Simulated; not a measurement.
Entries from a set of simulations; values are calculated unless marked as measured.

### CSeS (built on the sites of a database entry of CSO): phonons and vibrational spectra

The structure is trigonal, space group R3m (No. 160). Conventional cell: a = 6.659 Å, b = 6.659 Å, c = 6.901 Å, α = 90.00°, β = 90.00°, γ = 120.00°. Nearest to C lie 1 S at 1.55 Å and 1 Se at 1.70 Å. Nearest to S lie 1 C at 1.55 Å. Nearest to Se lie 1 C at 1.70 Å. Farther neighbours and most contacts between anions are not listed.

```
method                                                  : DFT PBEsol, scalar-relativistic, plane waves, PAW
program                                                 : unnamed code
settings of one run                                     : cutoff 420 eV, 6×6×6 k-mesh, 2×2×2 q-mesh, fixed occupations
cost                                                    : 5 runs, 5.1 min in all on 4 threads of Arm Neoverse V1, shared host (the runs of this entry)
notes                                                   : The structure was built from a prototype and need not be the compound’s stable phase. The program’s warnings: phonon interpolation lacks quadrupole term and vibrations at or below zero. The program warns that the interpolation holds no quadrupole term, so branches close to Γ can be off in this crystal. The starting cell was built on a prototype and not taken from a measurement, so the phase need not exist. With the macroscopic field of the longitudinal modes the top of the zone-centre spectrum lies at 1468 cm⁻¹, against 1409 cm⁻¹ without it. [rest of the remark cut]
space group after relaxation (within 0.01 Å)            : R3m
volume per atom                                         : 29.4 Å³
gap on the k-mesh                                       : 2.54 eV
highest optical mode at the zone centre (no LO-TO term) : 1409 cm⁻¹
top of the zone-centre spectrum with the field          : 1468 cm⁻¹
lowest optical zone-centre mode                         : 43.1 cm⁻¹
mean high-frequency dielectric constant                 : 3.60
mean static dielectric constant                         : 3.83
largest Born charge (third of the trace)                : 1.11 e
lowest mode on the q mesh (acoustic modes at Γ apart)   : -25.9 cm⁻¹
highest frequency on the path or at a solved wavevector : 1468 cm⁻¹
imaginary modes on the 2×2×2 q mesh                     : yes
```

Modes are clearly imaginary (beyond 10i cm⁻¹) at 1 of the 4 irreducible wavevectors, most at q = (0, -0.5, -0.5) (25.9i cm⁻¹), so this structure is not a minimum of the energy. Without the field, the optical modes at Γ span 43 to 1409 cm⁻¹.

[Logs are printed without paths, hosts, clocks, repeated set-up lines and the standing remarks that a program may print on its own settings, such as how far it seeks lower states.]

[Hosts, paths, dates, database ids (printed as entryN), source tags and the programs' standing remarks are cut or masked in the printed files.]
